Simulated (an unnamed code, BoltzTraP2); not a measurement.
# K3SF (invented, antiperovskite type): band edges, effective masses and transport

Wanted: the gap, valleys, effective masses and constant-relaxation-time transport of K3SF (invented, antiperovskite type).

Method: DFT PBEsol, scalar-relativistic, plane waves, PAW, in the unnamed code.

Most raw output is cut from this account.

### 1. The structure

Symmetry: Pm-3m, No. 221, cubic system. Conventional cell: a = 6.440 Å, b = 6.440 Å, c = 6.440 Å, α = 90.00°, β = 90.00°, γ = 90.00°. F has 12 K at 4.55 Å nearest. Nearest to S lie 6 K at 3.22 Å. K has 2 S at 3.22 Å nearest. Farther neighbours and most contacts between anions are not listed.

### 2. A first look on a coarse mesh

A coarse mesh with broad smearing shows cheaply whether there is a gap and how far the cell is from rest. The later settings follow from it.

Contents of input.yaml:

```yaml
crystal:
  lattice:
    - [6.44, 0.0, 0.0]
    - [0.0, 6.44, 0.0]
    - [0.0, 0.0, 6.44]
  atoms:
    - { symbol: F, position: [0.0, 0.0, 0.0] }
    - { symbol: S, position: [0.5, 0.5, 0.5] }
    - { symbol: K, position: [0.5, 0.5, 0.0] }
    - { symbol: K, position: [0.5, 0.0, 0.5] }
    - { symbol: K, position: [0.0, 0.5, 0.5] }
kpoints:
  mp_grid: { grid: [4, 4, 4] }
hamiltonian:
  xc: pbesol
scf:
  occupations: { method: gaussian, width: 0.1 }
output:
  forces: true
  stress: true
  eigenvalues: true
```

The run is started by

```console
$ dft run input.yaml --threads 4 --pin off --max-ram 9216MiB --backend cpu --events-out ev --progress --plain --runs-dir out
```

It took 1.2 s on 4 threads of Arm Neoverse V2, shared host; peak memory 0.52 GiB; 4.1 s of CPU time.

This step gave:

| Quantity | Value |
| --- | --- |
| free energy | -6236.5884 eV |
| pressure | -2.003 GPa |
| energy per atom | -1247.3177 eV |
| volume per atom | 53.42 Å³ |
| VBM k | 0, 0, 0 |
| CBM k | 0, 0, 0 |
| gap on the ground-state mesh | 1.883 eV |
| direct gap on the ground-state mesh | 1.883 eV |

The cell starts stretched (-2.0 GPa), and the mesh shows a gap of 1.88 eV.

### 3. Relaxing the structure, k-mesh 4×4×4

Gaps and masses hang on the geometry, which is therefore relaxed at this level first.

Changes to input.yaml since step 2:

```diff
@@ -16,3 +16,3 @@
 scf:
-  occupations: { method: gaussian, width: 0.1 }
+  occupations: { method: gaussian, width: 0.02 }
 output:
@@ -21 +21,6 @@
   eigenvalues: true
+relax:
+  adjacent_minimum: "off"
+  f_tol: 0.005
+  max_steps: 80
+  cell: { stress_tol: 0.05 }
```

The job ended after 9.2 s (4 threads; peak memory 0.56 GiB).

Step by step:

```csv
step,energy less that of the first step (eV),largest force component (eV/Å),pressure (GPa),volume (Å³)
1,0.0000,0.0000,-2.00,267.09
2,-0.2314,0.0000,-1.68,247.63
3,-0.5033,0.0000,-0.50,212.31
4,-0.5201,0.0000,0.22,200.27
5,-0.5209,0.0000,-0.02,203.81
6*,-0.5156,0.0000,-0.08,203.81
7,-0.5164,0.0000,0.00,202.60
8*,-0.5159,0.0000,0.00,202.60
```

Relaxation steps marked * repeat the geometry before them on a plane-wave basis chosen anew for their cell, so energy and pressure can jump there.

Forces are held to the 48 operations that the run works with; a distortion that breaks them can't arise in this run.

```
conventional cell, symmetrised  before  after   change
                         a (Å)   6.440  5.873   -8.8 %
                         b (Å)   6.440  5.873   -8.8 %
                         c (Å)   6.440  5.873   -8.8 %
              volume (Å³/atom)   53.42  40.52  -24.1 %
```

The relaxed structure:

```xyz
5
Lattice="5.8732 0.0000 0.0000 0.0000 5.8732 0.0000 0.0000 0.0000 5.8732" Properties=species:S:1:pos:R:3 pbc="T T T"
F     0.0000    0.0000    0.0000
S     2.9366    2.9366    2.9366
K     2.9366    2.9366    0.0000
K     2.9366    0.0000    2.9366
K     0.0000    2.9366    2.9366
```

This step gave:

```
free energy                         : -6237.1043 eV
pressure                            : -0.001654 GPa
energy per atom                     : -1247.4209 eV
volume per atom                     : 40.52 Å³
gap on the ground-state mesh        : 1.962 eV
direct gap on the ground-state mesh : 1.962 eV
```

The relaxation ends with a pressure of 0.00 GPa.

### 4. Relaxing the structure, k-mesh 6×6×6

This relaxation starts from the cell in which the run before ended, with a plane-wave basis chosen for that cell.

input.yaml, the sections that differ from step 3:

```yaml
crystal:
  lattice:
    - [5.873222574, 0.0, 0.0]
    - [0.0, 5.873222574, 0.0]
    - [0.0, 0.0, 5.873222574]
  atoms:
    - { symbol: F, position: [0.0, 0.0, 0.0] }
    - { symbol: S, position: [0.5, 0.5, 0.5] }
    - { symbol: K, position: [0.5, 0.5, 0.0] }
    - { symbol: K, position: [0.5, 0.0, 0.5] }
    - { symbol: K, position: [0.0, 0.5, 0.5] }
kpoints:
  mp_grid: { grid: [6, 6, 6] }
output:
  forces: true
  stress: true
  eigenvalues: true
  write_density: true
  write_potential: true
  elf: true
  volumetric_format: npy
# hamiltonian, scf, relax: as in step 3
```

Wall time 3.8 s (4 threads); peak memory 0.5 GiB.

Little changed from the start: no atom moved by 0.005 Å and no cell edge by 0.1 %.

This step gave:

* free energy: -6237.1049 eV
* pressure: -0.003564 GPa
* energy per atom: -1247.4210 eV
* gap on the ground-state mesh: 1.963 eV
* direct gap on the ground-state mesh: 1.963 eV

The value for the gap on the ground-state mesh stays at 1.96 eV, as in step 3 (changed since: k-mesh 6×6×6).

### 5. Tight relaxation

The runs that follow take small differences, which need a base closer to rest than an ordinary relaxation gives.

input.yaml, the sections that differ from step 4:

```yaml
scf:
  occupations: { method: fixed }
output:
  forces: true
  stress: true
  eigenvalues: true
relax:
  adjacent_minimum: "off"
  f_tol: 0.001
  max_steps: 60
  cell: { stress_tol: 0.01 }
# crystal, kpoints, hamiltonian: as in step 4
```

Run time: 3.6 s. Hardware: 4 threads; peak memory 0.49 GiB; 13 s of CPU time.

Little changed from the start: no atom moved by 0.005 Å and no cell edge by 0.1 %.

Numbers from this step:

| Quantity | Value |
| --- | --- |
| pressure | -0.003563 GPa |

### 6. Band mesh and path

A mesh of 8×8×8 points at fixed density shows where the extrema lie and feeds the interpolation.

input.yaml, the sections that differ from step 5:

```yaml
kpoints:
  mp_grid: { grid: [6, 6, 6] }
  band_path:
    path:
      - [[0.0, 0.0, 0.0], [0.0, 0.5, 0.0], [0.5, 0.5, 0.0], [0.0, 0.0, 0.0], [0.5, 0.5, 0.5], [0.0, 0.5, 0.0]]
      - [[0.5, 0.5, 0.5], [0.5, 0.5, 0.0]]
    npoints: 8
scf:
  occupations: { method: gaussian, width: 0.01 }
  n_extra_bands: 11
output:
  eigenvalues: true
  boltztrap: { nscf_kmesh: [8, 8, 8] }
checkpoint:
  read: start.run
  write: ck
  compress: false
  write_wavefunctions: false
  write_every: 100000
# crystal, hamiltonian: as in step 5
# relax: removed
```

The job ended after 5.1 s (4 threads; peak memory 0.47 GiB).

Numbers from this step:

```yaml
free_energy: -6237.1053 eV
energy_per_atom: -1247.4211 eV
gap_on_the_ground_state_mesh: 1.965 eV
direct_gap_on_the_ground_state_mesh: 1.965 eV
```

The electronic bands at the labelled points (eV, zero at the Fermi level of the run; v1 is the highest filled band, c1 the lowest empty one):

```
    point     v4     v3     v2     v1    c1    c2    c3    c4
        Γ  -1.75  -0.98  -0.98  -0.98  0.98  3.65  3.65  4.02
  halfway  -1.75  -1.41  -1.02  -1.02  1.43  3.41  3.98  4.12
        X  -1.74  -1.74  -1.07  -1.07  2.36  2.47  4.25  4.28
  halfway  -1.74  -1.67  -1.43  -1.10  2.67  2.75  3.93  4.41
        M  -1.74  -1.64  -1.64  -1.14  3.06  3.48  3.48  3.95
  halfway  -1.75  -1.45  -1.39  -1.06  1.81  3.61  3.69  4.25
        Γ  -1.75  -0.98  -0.98  -0.98  0.98  3.65  3.65  4.02
  halfway  -1.78  -1.45  -1.44  -1.44  2.16  3.79  3.79  4.04
        R  -1.88  -1.77  -1.77  -1.77  3.75  3.94  3.94  3.94
  halfway  -1.76  -1.68  -1.50  -1.46  2.87  3.09  4.00  4.28
        X  -1.74  -1.74  -1.07  -1.07  2.36  2.47  4.25  4.28
jump to R  -1.88  -1.77  -1.77  -1.77  3.75  3.94  3.94  3.94
  halfway  -1.76  -1.70  -1.70  -1.53  3.27  3.65  3.65  4.25
        M  -1.74  -1.64  -1.64  -1.14  3.06  3.48  3.48  3.95
```

The path shows a direct gap of 1.96 eV (valence top at Γ, conduction bottom at Γ).

### 7. Curvature at the band edges

Central differences along 13 directions give the curvature at each extremum. Two step lengths are used, which the caption names.

input.yaml, the sections that differ from step 6:

```yaml
kpoints:
  mp_grid: { grid: [6, 6, 6] }
output:
  eigenvalues: true
  eigenstates:
    kpoints:
      - [0.0, 0.0, 0.0]
      - [0.007478019, 0.0, 0.0]
      - [0.0, 0.007478019, 0.0]
      - [0.0, 0.0, 0.007478019]
      - [0.005287758, 0.005287758, 0.0]
      - [0.005287758, -0.005287758, 0.0]
      - [0.005287758, 0.0, 0.005287758]
      - [0.005287758, 0.0, -0.005287758]
      [... 98 more points cut here ...]
# crystal, hamiltonian, scf, checkpoint: as in step 6
```

Elapsed: 7 s, on 4 threads; peak memory 0.59 GiB; 27 s of CPU time.

This step gave:

```
gap                             : 1.965 eV
least direct gap at the extrema : 1.965 eV
```

Principal masses from central differences at 0.008 and 0.03 1/Å; none where several bands meet, where no mass tensor could be fitted or where the gap at the point is too small for a parabola. Band extrema:

```csv
band,point,k1,k2,k3,valleys in the zone,degeneracy,E - E_VBM (eV),direct gap there (eV),m1 (m_e),m2 (m_e),m3 (m_e),DOS mass of one valley (m_e),conductivity mass (m_e),non-parabolicity (1/eV)
conduction,Γ,0,0,0,1,1,1.965,1.965,0.52,0.52,0.52,0.52,0.52,-
valence,Γ,0,0,0,1,3,0,1.965,-,-,-,-,-,-
```

Cartesian directions of the cell. Directional masses, by row:

```
      band  point  branch from the edge  offset from the edge (eV)  m along 100 (m_e)  m along 010 (m_e)  m along 001 (m_e)  m along 110 (m_e)  m along 101 (m_e)  m along 011 (m_e)  m along 111 (m_e)
conduction      Γ                     1                          0               0.52               0.52               0.52               0.52               0.52               0.52               0.52
   valence      Γ                     1                          0               5.14               5.14               5.14               5.13               5.13               5.13               1.33
   valence      Γ                     2                          0               5.14               5.14               5.14              0.969              0.969              0.969               1.33
   valence      Γ                     3                          0              0.457              0.457              0.457              0.743              0.743              0.743              0.938
```

The band alignment (eV, zero at the valence-band maximum):

|  | energy (eV) |
| --- | --- |
| conduction Γ | 1.97 |
| valence Γ | 0.00 |
| valence Γ | 0.00 |
| valence Γ | 0.00 |

The refined gap is 1.965 eV, within a few meV of the value on the ground-state mesh. The valence top is threefold here, which spin–orbit coupling would split.

(Part 1 of 2 ends here.)

[Launcher and loader lines and one remark on files are left out of these logs.]

[Logs are printed without paths, hosts, clocks, repeated set-up lines and the standing remarks that a program may print on its own settings, such as how far it seeks lower states.]

[Hosts, paths, dates, database ids (printed as entryN), source tags and the programs' standing remarks are cut or masked in the printed files.]
